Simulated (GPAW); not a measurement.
# Screening of a field by 1T-NiSTe monolayer, part 2 of 2

Aim: the dipole that a field along the normal induces in 1T-NiSTe monolayer.

GPAW 26.7.0; GPAW, PAW setups; layer in a repeated cell with vacuum, relaxation of atoms and in-plane cell (the session's first sound run).

So far, upper work function (eV): step 3 (the slab's potential) 5.82.

## Step 5: In a field

Level of this step: GPAW, PAW setups; slab in vacuum (GPAW).

The input, run.py:

```python
import json
import numpy as np
from ase import Atoms
from gpaw import GPAW, PW
from gpaw.external import ConstantElectricField

slab = Atoms(
    ['Te', 'Ni', 'S'],
    positions=[
        [1.78318, 1.02952, 8.00000],
        [-0.00000, -0.00000, 9.45965],
        [-0.00000, 2.05903, 10.54173]],
    cell=[[3.56635, -0.0, 0.0], [-1.78318, 3.08855, 0.0], [0.0, 0.0, 18.5417]],
    pbc=[True, True, False])

slab.calc = GPAW(mode=PW(400), xc='PBE', kpts={'size': (9, 9, 1), 'gamma': True},
                 occupations={'name': 'fermi-dirac', 'width': 0.05}, nbands='160%',
                 convergence={'density': 1e-05}, maxiter=200,
                 poissonsolver={'dipolelayer': 'xy'},
                 external=ConstantElectricField(-0.1, [0, 0, 1]),
                 symmetry={'tolerance': 1e-3}, txt='slab.txt')
result = {}
energy = slab.get_potential_energy()
fermi = slab.calc.get_fermi_level()
v = slab.calc.get_electrostatic_potential().mean((0, 1)) - fermi
n = slab.calc.get_pseudo_density().mean((0, 1))
L = slab.cell[2, 2]
z = np.arange(len(v)) * L / len(v)
low, high = slab.positions[:, 2].min(), slab.positions[:, 2].max()
below, above = np.interp([low - 5.8, high + 5.8], z, v)
slopes = [np.interp(x, z, np.gradient(v, z)) for x in (low - 5.8, high + 5.8)]
eps = np.array([[slab.calc.get_eigenvalues(k, s) for k in range(len(slab.calc.get_ibz_k_points()))]
                for s in range(slab.calc.get_number_of_spins())]) - fermi
top, bottom = eps[eps < 0].max(), eps[eps > 0].min()
dipole = slab.get_dipole_moment()[2]
print(f'energy {energy:.4f} eV, Fermi level {fermi:.4f} eV, dipole {dipole:.5f} e A')
print(f'potential 5.8 A off the faces, from the Fermi level: lower {below:.4f} eV, upper {above:.4f} eV')
print(f'slope of the potential there: lower {slopes[0]:.5f}, upper {slopes[1]:.5f} eV/A')
print(f'nearest levels on the mesh: {top:.4f} and {bottom:.4f} eV')
print('magnetic moment', round(slab.get_magnetic_moment(), 3))
result.update(energy=energy, fermi=fermi, dipole=dipole, below=below, above=above, slopes=slopes, edges=[top, bottom],
              z=z.tolist(), v=v.tolist(), n=n.tolist(), positions=slab.positions.tolist(),
              forces=slab.get_forces(apply_constraint=False).tolist(), moments=slab.get_magnetic_moments().tolist())
json.dump(result, open('result.json', 'w'))
```

Started as:

```sh
OMP_NUM_THREADS=1 OPENBLAS_NUM_THREADS=1 python run.py
```

What it wrote:

```text
energy -14.9413 eV, Fermi level -1.5681 eV, dipole -0.11972 e A
potential 5.8 A off the faces, from the Fermi level: lower 4.0820 eV, upper 6.0494 eV
slope of the potential there: lower -0.00022, upper -0.00028 eV/A
nearest levels on the mesh: -0.0461 and 0.0821 eV
magnetic moment 0.0
```

It took 2.3 min on 1 thread of Arm Neoverse V1, shared host; peak memory 0.27 GiB.

This step gave:

* dipole along the normal: -0.1197 e·Å
* levels nearest the Fermi level on the mesh: -0.04610, 0.08211 eV from the Fermi level
* potential below the slab, the applied field's own ramp left out: 4.082 eV from the Fermi level
* potential above the slab, the applied field's own ramp left out: 6.049 eV from the Fermi level

The electrostatic potential energy of an electron (without an applied field's), less the Fermi level, planar mean by z:

z (Å), electrostatic potential energy of an electron (without an applied field's), less the Fermi level, planar mean (eV) and a bar from the least value:
```
      0.0        5.1 #############################
      0.5        4.1 ############################
      1.0        4.1 ############################
      1.5        4.1 ############################
      2.0        4.1 ############################
      2.5        4.1 ############################
      3.0        4.1 ############################
      3.5        4.1 ############################
      4.0        4.1 ############################
      4.5        4.1 ############################
      5.0        4.1 ############################
      5.5        4.0 ############################
      6.0        3.8 ############################
      6.5        3.0 ###########################
      7.0        0.1 #######################
      7.5       -9.7 #############
      8.0      -20.9 
      8.5      -10.9 ###########
      9.0       -6.1 #################
      9.5       -8.9 #############
     10.0       -7.2 ###############
     10.5      -14.4 #######
     11.0       -3.2 ####################
     11.5        3.9 ############################
     12.0        5.6 #############################
     12.5        5.9 ##############################
     13.0        6.0 ##############################
     13.5        6.0 ##############################
     14.0        6.0 ##############################
     14.5        6.0 ##############################
     15.0        6.0 ##############################
     15.5        6.0 ##############################
     16.0        6.0 ##############################
     16.5        6.0 ##############################
     17.0        6.1 ##############################
     17.5        6.0 ##############################
     18.0        6.0 ##############################
```

The dipole is now -0.120 e Å, against -0.089 in the run without a field.

## Step 6: In a field

Changes to run.py since step 5:

```diff
@@ -19,3 +19,3 @@
                  poissonsolver={'dipolelayer': 'xy'},
-                 external=ConstantElectricField(-0.1, [0, 0, 1]),
+                 external=ConstantElectricField(-0.05, [0, 0, 1]),
                  symmetry={'tolerance': 1e-3}, txt='slab.txt')
```

What it wrote:

```text
energy -14.9357 eV, Fermi level -1.5754 eV, dipole -0.10437 e A
potential 5.8 A off the faces, from the Fermi level: lower 4.2185 eV, upper 5.9335 eV
slope of the potential there: lower -0.00019, upper -0.00025 eV/A
nearest levels on the mesh: -0.0457 and 0.0816 eV
magnetic moment 0.0
```

Elapsed: 2.3 min, on 1 thread; peak memory 0.27 GiB.

## Step 7: In a field

Changes to run.py since step 6:

```diff
@@ -19,3 +19,3 @@
                  poissonsolver={'dipolelayer': 'xy'},
-                 external=ConstantElectricField(-0.05, [0, 0, 1]),
+                 external=ConstantElectricField(0.05, [0, 0, 1]),
                  symmetry={'tolerance': 1e-3}, txt='slab.txt')
```

What it wrote:

```text
energy -14.9267 eV, Fermi level -1.5909 eV, dipole -0.07362 e A
potential 5.8 A off the faces, from the Fermi level: lower 4.4931 eV, upper 5.7028 eV
slope of the potential there: lower -0.00015, upper -0.00019 eV/A
nearest levels on the mesh: -0.0449 and 0.0807 eV
magnetic moment 0.0
```

Elapsed: 2.4 min, on 1 thread; peak memory 0.27 GiB.

## Step 8: In a field

Changes to run.py since step 7:

```diff
@@ -19,3 +19,3 @@
                  poissonsolver={'dipolelayer': 'xy'},
-                 external=ConstantElectricField(0.05, [0, 0, 1]),
+                 external=ConstantElectricField(0.1, [0, 0, 1]),
                  symmetry={'tolerance': 1e-3}, txt='slab.txt')
```

What it wrote:

```text
energy -14.9233 eV, Fermi level -1.5992 eV, dipole -0.05821 e A
potential 5.8 A off the faces, from the Fermi level: lower 4.6314 eV, upper 5.5879 eV
slope of the potential there: lower -0.00013, upper -0.00016 eV/A
nearest levels on the mesh: -0.0445 and 0.0802 eV
magnetic moment 0.0
```

Run time: 2.4 min. Hardware: 1 thread; peak memory 0.27 GiB.

The dipole is now -0.0582 e Å, against -0.089 in the run without a field.

## Step 9: In a field

Changes to run.py since step 8:

```diff
@@ -19,3 +19,3 @@
                  poissonsolver={'dipolelayer': 'xy'},
-                 external=ConstantElectricField(0.1, [0, 0, 1]),
+                 external=ConstantElectricField(0.2, [0, 0, 1]),
                  symmetry={'tolerance': 1e-3}, txt='slab.txt')
```

What it wrote:

```text
energy -14.9190 eV, Fermi level -1.6166 eV, dipole -0.02734 e A
potential 5.8 A off the faces, from the Fermi level: lower 4.9099 eV, upper 5.3591 eV
slope of the potential there: lower -0.00010, upper -0.00010 eV/A
nearest levels on the mesh: -0.0438 and 0.0793 eV
magnetic moment 0.0
```

Elapsed: 2.6 min, on 1 thread; peak memory 0.27 GiB.

The dipole is now -0.0273 e Å, against -0.089 in the run without a field.

## Step 10: Field on

Changes to run.py since step 9:

```diff
@@ -19,3 +19,3 @@
                  poissonsolver={'dipolelayer': 'xy'},
-                 external=ConstantElectricField(0.2, [0, 0, 1]),
+                 external=ConstantElectricField(0.3, [0, 0, 1]),
                  symmetry={'tolerance': 1e-3}, txt='slab.txt')
```

What it wrote:

```text
energy -14.9177 eV, Fermi level -1.6353 eV, dipole 0.00365 e A
potential 5.8 A off the faces, from the Fermi level: lower 5.1914 eV, upper 5.1314 eV
slope of the potential there: lower -0.00009, upper -0.00004 eV/A
nearest levels on the mesh: -0.0431 and 0.0783 eV
magnetic moment 0.0
```

It took 2.7 min on 1 thread; peak memory 0.27 GiB.

The dipole is now 0.00365 e Å, against -0.089 in the run without a field.

## Step 11: The series

The members are put on one axis.

This step: induced dipole against applied field (GPAW 26.7.0).

Table of dipole along the normal by field:

```
field (V/Å)  dipole along the normal (e·Å)
     -0.200                         -0.150
     -0.100                         -0.120
     -0.050                         -0.104
      0.000                        -0.0893
      0.050                        -0.0736
      0.100                        -0.0582
      0.200                        -0.0273
      0.300                        0.00365
```

## Step 12: Outcome

```
work function, upper and lower face            : 5.818 and 4.355 eV
dipole along the normal                        : -0.0893 e Å
induced dipole per field                       : 0.308 e Å per V/Å
out-of-plane polarisability per area, α/(ε0 A) : 5.06 Å
```

In words: The field induces 0.308 e Å per V/Å, a polarisable thickness α/(ε0 A) of 5.06 Å beside 2.54 Å between the outermost nuclei. A perfect conductor would give the distance between its two image planes; a dielectric of thickness t gives t(1 - 1/ε). The two faces differ by 1.5 eV, the step that the slab's dipole makes (e p/(ε0 A) gives 1.5 eV), so the dipole layer is needed. The induced dipole is linear in the field over this range. The relaxation of atoms and cell ran in a fully periodic cell without the dipole layer, so the atoms of this polar layer felt a small spurious field. The runs had no spin polarisation, so a magnetic state, which thin layers of d-metal atoms can have, wasn't tested. The layer's cell and atoms come from the relaxation; spin-orbit coupling and temperature are left out.

[Logs are printed without paths, hosts, clocks, repeated set-up lines and the standing remarks that a program may print on its own settings, such as how far it seeks lower states.]

[Hosts, paths, dates, database ids (printed as entryN), source tags and the programs' standing remarks are cut or masked in the printed files.]
